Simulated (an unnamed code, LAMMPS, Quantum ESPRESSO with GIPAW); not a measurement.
# From 17O NMR to local structure in P8B4Na6O29

The model is a borophosphate glass of 47 atoms, P8B4Na6O29, relaxed by DFT. Its 17O parameters were calculated by GIPAW (PBE, shifts against liquid water), field gradients by PAW.

Simulated spectrum: 17O fast MAS, 23.5 T (135.7 MHz), central transition to second order, lines broadened by 8 ppm; rigid lattice, with dipolar and J couplings and satellite transitions left out.

δ (ppm), intensity and a bar:
```
    160.3       0.00 
    154.9       0.00 
    149.5       0.00 
    144.1       0.00 
    138.8       0.00 
    133.4       0.00 
    128.0       0.00 
    122.7       0.02 #
    117.3       0.04 #
    111.9       0.07 ##
    106.6       0.11 ###
    101.2       0.17 #####
     95.8       0.27 ########
     90.5       0.42 #############
     85.1       0.62 ###################
     79.7       0.84 #########################
     74.4       1.00 ##############################
     73.9       1.00 ##############################
     69.0       0.92 ############################
     63.6       0.70 #####################
     58.3       0.49 ###############
     52.9       0.38 ###########
     47.5       0.31 #########
     42.2       0.21 ######
     36.8       0.12 ####
     31.4       0.08 ###
     26.1       0.05 ##
     20.7       0.03 #
     15.3       0.01 
      9.9       0.00 
      4.6       0.00 
     -0.8       0.00 
     -6.2       0.00 
    -11.5       0.00 
    -16.9       0.00 
    -22.3       0.00 
    -27.2       0.00
```

Well-separated maxima, weaker and overlapping ones left out (ppm: height): 73.9: 1.00.

| line | δ_iso (ppm) | \|C_Q\| (MHz) | η_Q |
| --- | --- | --- | --- |
| 1 | 125.0 | 8.40 | 0.60 |
| 2 | 120.0 | 8.16 | 0.49 |
| 3 | 118.9 | 8.66 | 0.49 |
| 4 | 102.7 | 7.59 | 0.60 |
| 5 | 102.4 | 7.26 | 0.74 |
| 6 | 100.9 | 5.16 | 0.40 |
| 7 | 98.5 | 9.84 | 0.16 |
| 8 | 97.6 | 7.35 | 0.57 |
| 9 | 94.6 | 8.23 | 0.32 |
| 10 | 94.5 | 5.57 | 0.07 |
| 11 | 90.4 | 8.34 | 0.27 |
| 12 | 89.5 | 7.55 | 0.46 |
| 13 | 89.4 | 5.40 | 0.37 |
| 14 | 89.3 | 5.45 | 0.27 |
| 15 | 88.7 | 7.96 | 0.69 |
| 16 | 86.2 | 5.42 | 0.26 |
| 17 | 85.6 | 8.70 | 0.13 |
| 18 | 84.3 | 8.26 | 0.41 |
| 19 | 83.5 | 8.56 | 0.18 |
| 20 | 82.9 | 5.37 | 0.17 |
| 21 | 81.7 | 8.09 | 0.47 |
| 22 | 81.1 | 8.36 | 0.28 |
| 23 | 80.7 | 5.39 | 0.20 |
| 24 | 80.2 | 5.69 | 0.20 |
| 25 | 80.0 | 8.82 | 0.32 |
| 26 | 79.5 | 8.70 | 0.13 |
| 27 | 78.9 | 5.14 | 0.22 |
| 28 | 75.2 | 5.66 | 0.15 |
| 29 | 58.2 | 7.62 | 0.43 |

Which structural unit stands behind each line?

In the model: bridging P-O-P: lines 1, 2, 3, 7; bridging B-O-P: lines 4, 5, 8, 9, 11, 12, 15, 17, 18, 19, 21, 22, 25, 26; non-bridging P-O: lines 6, 10, 13, 14, 16, 20, 23, 24, 27, 28; bridging B-O-B: line 29. Some classes lie closer than the error of the calculation, or overlap, so these parameters alone don't settle every line.

| atom | surroundings | further | mean bond (Å) | bridge angle (°) | δ_iso (ppm) |
| --- | --- | --- | --- | --- | --- |
| O23 | bridging P-O-P | near 1 Na | 1.645 | 130 | 125.0 |
| O21 | bridging P-O-P | near 1 Na | 1.639 | 127 | 120.0 |
| O34 | bridging P-O-P | near 1 Na | 1.639 | 134 | 118.9 |
| O25 | bridging B-O-P | near 1 Na | 1.556 | 121 | 102.7 |
| O29 | bridging B-O-P | near 1 Na | 1.547 | 122 | 102.4 |
| O28 | non-bridging P-O | near 1 Na | 1.484 | - | 100.9 |
| O42 | bridging P-O-P | near 1 Na | 1.641 | 153 | 98.5 |
| O19 | bridging B-O-P | near 1 Na | 1.556 | 119 | 97.6 |
| O37 | bridging B-O-P | - | 1.515 | 134 | 94.6 |
| O26 | non-bridging P-O | near 2 Na | 1.503 | - | 94.5 |
| O44 | bridging B-O-P | - | 1.507 | 138 | 90.4 |
| O22 | bridging B-O-P | near 1 Na | 1.527 | 130 | 89.5 |
| O27 | non-bridging P-O | near 2 Na | 1.491 | - | 89.4 |
| O38 | non-bridging P-O | near 2 Na | 1.493 | - | 89.3 |
| O45 | bridging B-O-P | near 1 Na | 1.534 | 128 | 88.7 |
| O32 | non-bridging P-O | near 1 Na | 1.501 | - | 86.2 |
| O30 | bridging B-O-P | - | 1.532 | 149 | 85.6 |
| O31 | bridging B-O-P | near 1 Na | 1.513 | 137 | 84.3 |
| O33 | bridging B-O-P | - | 1.530 | 138 | 83.5 |
| O43 | non-bridging P-O | near 2 Na | 1.496 | - | 82.9 |
| O20 | bridging B-O-P | near 1 Na | 1.537 | 133 | 81.7 |
| O40 | bridging B-O-P | - | 1.513 | 140 | 81.1 |
| O47 | non-bridging P-O | near 2 Na | 1.486 | - | 80.7 |
| O36 | non-bridging P-O | near 2 Na | 1.497 | - | 80.2 |
| O35 | bridging B-O-P | - | 1.513 | 143 | 80.0 |
| O24 | bridging B-O-P | - | 1.517 | 146 | 79.5 |
| O41 | non-bridging P-O | near 2 Na | 1.494 | - | 78.9 |
| O39 | non-bridging P-O | near 2 Na | 1.507 | - | 75.2 |
| O46 | bridging B-O-B | near 1 Na | 1.420 | 134 | 58.2 |

Non-bridging oxygens have smaller couplings than bridging ones (mean P_Q 5.5 against 8.5 MHz), as their bonds to the modifiers are more ionic. Over the 14 sites of class bridging B-O-P, δ_iso falls with the mean bridging angle, by 0.70 ppm for each degree (correlation -0.81). A cell this small, quenched at 10 K/ps, samples local units but gives no reliable shares of them. In tests on four oxide crystals this set-up gave field gradients 4 to 9 % above those of a second PAW code at oxygen, and 6 % below at Al in corundum. The response used a single k-point, (¼, ¼, ¼). In tests on three oxide cells of about 25 atoms that left errors of 1 to 3.5 ppm on Si and Al, under 1 ppm on B, Li and H and 5 to 12 ppm on O (r.m.s., against a shifted 2×2×2 mesh); other nuclei were not tested. Spans missed by up to 10 ppm on Si and Al and by tens of ppm on O, so none are given for anions. The reference line of 17O has a scatter of 5.0 ppm.

Wall times in the study that this comes from, which may hold more runs than are used here (PBE, Na6B4P8O29, 47 atoms), on shared hosts:

| program | run | k-mesh | cutoff | hardware | wall time |
| --- | --- | --- | --- | --- | --- |
| unnamed code | SCF and fields at the nuclei | 2×2×2 | 420 eV | 4 threads of Arm Neoverse V1 | 37 s |

Each time is that of one step. Some steps read the files of earlier runs, which need not all be listed here.

[Logs are printed without paths, hosts, clocks, repeated set-up lines and the standing remarks that a program may print on its own settings, such as how far it seeks lower states.]

[Hosts, paths, dates, database ids (printed as entryN), source tags and the programs' standing remarks are cut or masked in the printed files.]

[Where a shifted k mesh is named, it is that of the shielding runs; field gradients and relaxations by the unnamed code can have run on the unshifted mesh.]

[This study's Quantum ESPRESSO runs used a patched development version (8.0dev).]
